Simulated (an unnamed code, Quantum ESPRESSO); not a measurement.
# Gate doping of 1T-SiS2, 1 layer, part 2 of 8

Wanted: induced charge and band edges of 1T-SiS2, 1 layer beside a charged plate.

Quantum ESPRESSO 7.5; plane-wave DFT, PBEsol, GBRV ultrasoft pseudopotentials; geometry by the unnamed code with PAW datasets.

So far: The starting structure; Geometry from the unnamed code.

## Step 3: SCF with pw.x: neutral sheet, no gate

The neutral sheet is the reference for densities and bands.

Level of this step: plane-wave DFT, PBEsol, GBRV ultrasoft pseudopotentials (Quantum ESPRESSO 7.5).

The input, g0.in:

```
&control
  prefix = 'g0'
  outdir = './out'
  pseudo_dir = './pseudo'
  calculation = 'scf'
  tprnfor = .true.
  tefield = .true.
  dipfield = .true.
/
&system
  ibrav = 0
  nat = 3
  ntyp = 2
  ecutwfc = 40
  ecutrho = 200
  occupations = 'smearing'
  smearing = 'fd'
  degauss = 0.004
  edir = 3
  emaxpos = 0.231812
  eopreg = 0.01
  eamp = 0.0
  nbnd = 14
/
&electrons
  conv_thr = 1e-07
  mixing_beta = 0.4
  electron_maxstep = 120
  mixing_mode = 'local-TF'
/
ATOMIC_SPECIES
  S   32.0600  s_pbesol_v1.4.uspp.F.UPF
  Si  28.0850  si_pbesol_v1.uspp.F.UPF
CELL_PARAMETERS angstrom
  3.30065153372864 0.00000000000000 0.00000000000000
  -1.65032576686432 2.85844807724907 -0.00000000000000
  0.00000000000000 -0.00000000000000 23.78885438200000
ATOMIC_POSITIONS crystal
  S   0.666666666667 0.333333333333 0.444353606636
  Si  0.000000000000 -0.000000000000 0.499999936288
  S   0.333333333333 0.666666666667 0.555646457076
K_POINTS automatic
  12 12 1 0 0 0
```

Command:

```
$ OMP_NUM_THREADS=1 mpirun -n 4 pw.x -nk 4 -in g0.in > g0.out
```

The log of the run:

```text
Program PWSCF v.7.5 starts
[citation notice left out]

     Parallel version (MPI & OpenMP), running on       4 processor cores
     Number of MPI processes:                 4
     Threads/MPI process:                     1

     MPI processes distributed on     1 nodes
[...]
Current dimensions of program PWSCF are:
     Max number of different atomic species (ntypx) = 10
     Max number of k-points (npk) =  40000
     Max angular momentum in pseudopotentials (lmaxx) =  4
     Presently no symmetry can be used with electric field

     K-points division:     npool     =       4
     Subspace diagonalization in iterative solution of the eigenvalue problem:
     a serial algorithm will be used

     G-vector sticks info
     --------------------
     sticks:   dense  smooth     PW     G-vecs:    dense   smooth      PW
     Sum         535     433    151                72113    51925   10155

     Using Slab Decomposition

     bravais-lattice index     =            0
     lattice parameter (alat)  =       6.2373  a.u.
     unit-cell volume          =    1514.6075 (a.u.)^3
     number of atoms/cell      =            3
     number of atomic types    =            2
     number of electrons       =        16.00
     number of Kohn-Sham states=           14
     kinetic-energy cutoff     =      40.0000  Ry
     charge density cutoff     =     200.0000  Ry
     scf convergence threshold =      1.0E-07
     mixing beta               =       0.4000
     number of iterations used =            8  local-TF  mixing
     Exchange-correlation= SLA  PW   PSX  PSC
                           (   1   4  10   8   0   0   0)

     celldm(1)=   6.237327  celldm(2)=   0.000000  celldm(3)=   0.000000
     celldm(4)=   0.000000  celldm(5)=   0.000000  celldm(6)=   0.000000

     crystal axes: (cart. coord. in units of alat)
               a(1) = (   1.000000   0.000000   0.000000 )
               a(2) = (  -0.500000   0.866025  -0.000000 )
               a(3) = (   0.000000  -0.000000   7.207321 )

     reciprocal axes: (cart. coord. in units 2 pi/alat)
               b(1) = (  1.000000  0.577350  0.000000 )
               b(2) = ( -0.000000  1.154701  0.000000 )
               b(3) = ( -0.000000  0.000000  0.138748 )

     PseudoPot. # 1 for S  read from file:
     ./pseudo/s_pbesol_v1.4.uspp.F.UPF
     Pseudo is Ultrasoft + core correction, Zval =  6.0
     Generated by new atomic code, or converted to UPF format
     Using radial grid of  907 points,  6 beta functions with:
                l(1) =   0
                l(2) =   0
                l(3) =   1
                l(4) =   1
                l(5) =   2
                l(6) =   2
     Q(r) pseudized with  8 coefficients,  rinner =    1.300   1.300   1.300
                                                       1.300   1.300

     PseudoPot. # 2 for Si read from file:
     ./pseudo/si_pbesol_v1.uspp.F.UPF
     Pseudo is Ultrasoft + core correction, Zval =  4.0
     Generated by new atomic code, or converted to UPF format
     Using radial grid of  899 points,  6 beta functions with:
                l(1) =   0
                l(2) =   0
                l(3) =   1
                l(4) =   1
                l(5) =   2
                l(6) =   2
     Q(r) pseudized with  8 coefficients,  rinner =    0.900   0.900   0.900
                                                       0.900   0.900

     atomic species   valence    mass     pseudopotential
     S                 6.00    32.06000     S ( 1.00)
     Si                4.00    28.08500     Si( 1.00)

     No symmetry found

   Cartesian axes

     site n.     atom                  positions (alat units)
         1        S      tau(   1) = (   0.5000000   0.2886751   3.2025990  )
         2        Si     tau(   2) = (   0.0000000   0.0000000   3.6036599  )
         3        S      tau(   3) = (  -0.0000000   0.5773503   4.0047223  )

     number of k points=    74  Fermi-Dirac smearing, width (Ry)=  0.0040
                       cart. coord. in units 2pi/alat
        k(    1) = (   0.0000000   0.0000000   0.0000000), wk =   0.0138889
        k(    2) = (   0.0000000   0.0962250   0.0000000), wk =   0.0277778
        k(    3) = (   0.0000000   0.1924501   0.0000000), wk =   0.0277778
        k(    4) = (   0.0000000   0.2886751   0.0000000), wk =   0.0277778
        k(    5) = (   0.0000000   0.3849002   0.0000000), wk =   0.0277778
        k(    6) = (   0.0000000   0.4811252   0.0000000), wk =   0.0277778
        k(    7) = (   0.0000000  -0.5773503   0.0000000), wk =   0.0138889
        k(    8) = (   0.0833333   0.0481125   0.0000000), wk =   0.0277778
        k(    9) = (   0.0833333   0.1443376   0.0000000), wk =   0.0277778
        k(   10) = (   0.0833333   0.2405626   0.0000000), wk =   0.0277778
[...]
k(   74) = (  -0.5000000  -0.8660254   0.0000000), wk =   0.0138889

     Dense  grid:    72113 G-vectors     FFT dimensions: (  30,  30, 216)

     Smooth grid:    51925 G-vectors     FFT dimensions: (  25,  25, 192)

     Initial potential from superposition of free atoms

     starting charge      15.9993, renormalised to      16.0000

     negative rho (up, down):  5.018E-04 0.000E+00

     Adding external electric field

     Computed dipole along edir(3) :
        Dipole               -0.0000 Ry au,         -0.0001 Debye
        Dipole field         -0.0000 Ry au,

        Potential amp.        0.0000 Ry
        Total length         44.5049 bohr

     Starting wfcs are   12 randomized atomic wfcs +    2 random wfcs

     Self-consistent Calculation

     iteration #  1     ecut=    40.00 Ry     beta= 0.40
     Davidson diagonalization with overlap
     ethr =  1.00E-02,  avg # of iterations =  7.0

     Threshold (ethr) on eigenvalues was too large:
     Diagonalizing with lowered threshold

     Davidson diagonalization with overlap
     ethr =  3.97E-04,  avg # of iterations =  2.6

     negative rho (up, down):  1.402E-04 0.000E+00

     Adding external electric field

     Computed dipole along edir(3) :
        Dipole               -0.0202 Ry au,         -0.0514 Debye
        Dipole field         -0.0002 Ry au,

        Potential amp.        0.0149 Ry
        Total length         44.5049 bohr

     total energy              =     -57.72918755 Ry
[...]
total energy              =     -57.72152980 Ry
     estimated scf accuracy    <       0.00283817 Ry

     iteration #  4     ecut=    40.00 Ry     beta= 0.40
[...]
negative rho (up, down):  2.700E-07 0.000E+00

[...]
Dipole               -0.1103 Ry au,         -0.2804 Debye
[...]
total energy              =     -57.72170625 Ry
     estimated scf accuracy    <       0.00121670 Ry

     iteration #  5     ecut=    40.00 Ry     beta= 0.40
[...]
negative rho (up, down):  4.359E-07 0.000E+00

[...]
Dipole               -0.1122 Ry au,         -0.2852 Debye
[...]
total energy              =     -57.72167437 Ry
     estimated scf accuracy    <       0.00067434 Ry

     iteration #  6     ecut=    40.00 Ry     beta= 0.40
[...]
negative rho (up, down):  7.551E-06 0.000E+00

[...]
Dipole               -0.1118 Ry au,         -0.2841 Debye
[...]
total energy              =     -57.72163215 Ry
     estimated scf accuracy    <       0.00067561 Ry

     iteration #  7     ecut=    40.00 Ry     beta= 0.40
[...]
negative rho (up, down):  3.243E-05 0.000E+00

[...]
Dipole               -0.0770 Ry au,         -0.1957 Debye
[...]
total energy              =     -57.72162866 Ry
     estimated scf accuracy    <       0.00026781 Ry

     iteration #  8     ecut=    40.00 Ry     beta= 0.40
[...]
negative rho (up, down):  5.127E-05 0.000E+00

[...]
Dipole               -0.0537 Ry au,         -0.1365 Debye
[...]
total energy              =     -57.72161159 Ry
     estimated scf accuracy    <       0.00015856 Ry

     iteration #  9     ecut=    40.00 Ry     beta= 0.40
[...]
negative rho (up, down):  4.313E-04 0.000E+00

[...]
Dipole               -0.0165 Ry au,         -0.0419 Debye
[...]
total energy              =     -57.72157979 Ry
     estimated scf accuracy    <       0.00014562 Ry

     iteration # 10     ecut=    40.00 Ry     beta= 0.40
[...]
negative rho (up, down):  6.815E-04 0.000E+00

[...]
Dipole               -0.0019 Ry au,         -0.0049 Debye
[...]
total energy              =     -57.72159253 Ry
     estimated scf accuracy    <       0.00002938 Ry

     iteration # 11     ecut=    40.00 Ry     beta= 0.40
[...]
negative rho (up, down):  6.484E-04 0.000E+00

[...]
Dipole               -0.0024 Ry au,         -0.0061 Debye
[...]
total energy              =     -57.72159339 Ry
     estimated scf accuracy    <       0.00000829 Ry

     iteration # 12     ecut=    40.00 Ry     beta= 0.40
[...]
negative rho (up, down):  5.429E-04 0.000E+00

[...]
Dipole               -0.0010 Ry au,         -0.0026 Debye
[...]
total energy              =     -57.72159579 Ry
     estimated scf accuracy    <       0.00000287 Ry

     iteration # 13     ecut=    40.00 Ry     beta= 0.40
[...]
negative rho (up, down):  5.323E-04 0.000E+00

[...]
Dipole               -0.0009 Ry au,         -0.0024 Debye
[...]
total energy              =     -57.72159646 Ry
     estimated scf accuracy    <       0.00000078 Ry

     iteration # 14     ecut=    40.00 Ry     beta= 0.40
[...]
negative rho (up, down):  5.151E-04 0.000E+00

[...]
Dipole                0.0001 Ry au,          0.0001 Debye
[...]
total energy              =     -57.72159656 Ry
     estimated scf accuracy    <       0.00000035 Ry

     iteration # 15     ecut=    40.00 Ry     beta= 0.40
[...]
negative rho (up, down):  5.152E-04 0.000E+00

[...]
Dipole               -0.0001 Ry au,         -0.0003 Debye
[...]
End of self-consistent calculation

          k = 0.0000 0.0000 0.0000 (  6499 PWs)   bands (ev):

   -18.6475 -16.0423  -8.8585  -4.5626  -3.8841  -3.8841  -3.8208  -3.8208
     0.3413   0.9833   1.7056   1.7056   2.4235   2.6642

          k = 0.0000 0.0962 0.0000 (  6493 PWs)   bands (ev):

   -18.5444 -15.9700  -8.8104  -4.9630  -4.4882  -4.4251  -4.0330  -3.5005
     0.6398   1.3832   1.8376   1.9085   2.6571   2.7558

          k = 0.0000 0.1925 0.0000 (  6475 PWs)   bands (ev):

   -18.2391 -15.7650  -8.7308  -6.5001  -5.0529  -4.9848  -4.3962  -3.4520
     0.1590   1.9586   2.4537   2.7429   2.8862   3.3020

          k = 0.0000 0.2887 0.0000 (  6489 PWs)   bands (ev):

   -17.7451 -15.4717  -9.0237  -7.7076  -5.9310  -5.6167  -4.3001  -3.6096
    -0.6670   2.0417   2.6771   3.0593   3.4156   3.9577

          k = 0.0000 0.3849 0.0000 (  6479 PWs)   bands (ev):

   -17.0942 -15.1958 -10.0479  -8.3033  -6.3320  -6.0503  -4.2759  -3.8208
    -1.4098   1.7903   2.2117   3.3962   3.8108   4.4705

          k = 0.0000 0.4811 0.0000 (  6481 PWs)   bands (ev):

   -16.3647 -15.1372 -10.9138  -8.9014  -6.3206  -6.1491  -4.3794  -3.9813
    -1.9345   1.6786   1.8529   3.3644   3.4846   5.4653

[...]
the Fermi energy is    -2.7613 ev

!    total energy              =     -57.72159662 Ry
     estimated scf accuracy    <       0.00000004 Ry
     smearing contrib. (-TS)   =      -0.00000004 Ry
     internal energy E=F+TS    =     -57.72159658 Ry

     The total energy is F=E-TS. E is the sum of the following terms:
     one-electron contribution =    -466.36275152 Ry
     hartree contribution      =     235.83671489 Ry
     xc contribution           =     -21.10016778 Ry
     ewald contribution        =     193.90460784 Ry
     electric field correction =       0.00000000 Ry

     convergence has been achieved in  15 iterations

     negative rho (up, down):  5.152E-04 0.000E+00

     Forces acting on atoms (cartesian axes, Ry/au):

     atom    1 type  1   force =    -0.00000037   -0.00000023    0.00677935
     atom    2 type  2   force =     0.00000017   -0.00000020   -0.00000747
     atom    3 type  1   force =     0.00000020    0.00000043   -0.00677188

     Total force =     0.009582     Total SCF correction =     0.000398

[...]
=------------------------------------------------------------------------------=
   JOB DONE.
=------------------------------------------------------------------------------=
```

This step gave:

- free energy: -785.3423 eV
- Fermi energy: -2.761 eV
- dipole along the normal: -6.25e-5 e·Å
- valence top, on the run's zero: -3.452 eV
- conduction bottom, on the run's zero: -2.126 eV
- gap by band count: 1.326 eV

The run needed 15 iterations to bring the estimated error under 1e-07 Ry.

## Step 4: Density by pp.x

The density shows how far the electrons spill into the vacuum.

The input, g0.rho.in:

```
&inputpp
  prefix = 'g0'
  outdir = './out'
  filplot = 'g0.rho.dat'
  plot_num = 0
/
```

Command:

```
$ OMP_NUM_THREADS=1 mpirun -n 4 pp.x -in g0.rho.in > g0.rho.out
```

The log of the run:

```text
[banner, memory and clock lines left out]
Program POST-PROC v.7.5 starts

          URL

     ./out/g0.save/

     IMPORTANT: XC functional enforced from input :
     Exchange-correlation= PBESOL
                           (   1   4  10   8   0   0   0)
     Any further DFT definition will be discarded
     Please, verify this is what you really want

     negative rho (up, down):  5.152E-04 0.000E+00

     Adding external electric field

     Computed dipole along edir(3) :
        Dipole               -0.0001 Ry au,         -0.0003 Debye
        Dipole field         -0.0000 Ry au,

        Potential amp.        0.0001 Ry
        Total length         44.5049 bohr

     Calling punch_plot, plot_num =   0
     Writing data to file  g0.rho.dat
     Message from routine chdens:
     namelist plot not found or invalid, exiting
```

This step gave:

* electrons by integration: 16.00 e

Mean over planes. Valence density, planar mean against z:

z (Å), valence density, planar mean (e/Å³) and a bar:
```
        7      0.000 
        8      0.001 
        9      0.019 #
       10      0.298 ###################
       11      0.473 ##############################
       12      0.270 #################
       13      0.455 #############################
       14      0.199 #############
       15      0.010 #
       16      0.000 
       17      0.000
```

Valence density in the ca plane at fractional y = 0.333, with atoms of S within 0.2 Å of it. It is the smooth field of the valence electrons, not physical close to the nuclei.

Ten even steps from '0' (0.0 e/Å³) to '9' (1.0 e/Å³), each cell a mean:
```
00000000000000000125785322221100000000000000
00000000000000000159899421100000000000000000
00000000000000000279879520000000000000000000
00000000000000000269789520000000000000000000
00000000000000000137997421111000000000000000
00000000000000000013454322332100000000000000
00000000000000000001122234554210000000000000
00000000000000000000112234665310000000000000
00000000000000000001233223443210000000000000
```
Columns run along c (16.0 Å, from fractional 0.14 to 0.81 of the cell), rows up along a (3.3 Å). Atoms in or near the plane, at fractional coordinates: S at (0.44, 0.67).

## Step 5: Potential by pp.x

The neutral sheet's potential is written as the reference.

The input, g0.pot.in:

```
&inputpp
  prefix = 'g0'
  outdir = './out'
  filplot = 'g0.pot.dat'
  plot_num = 11
/
```

Command:

```
$ OMP_NUM_THREADS=1 mpirun -n 4 pp.x -in g0.pot.in > g0.pot.out
```

[end of part 2 of 8]

[Logs are printed without paths, hosts, clocks, repeated set-up lines and the standing remarks that a program may print on its own settings, such as how far it seeks lower states.]

[Hosts, paths, dates, database ids (printed as entryN), source tags and the programs' standing remarks are cut or masked in the printed files.]

[Maps of the electrostatic potential energy from the unnamed code leave out the sawtooth potential of an applied field or a dipole correction, so their vacuum need not be flat; planar profiles and work functions include it.]
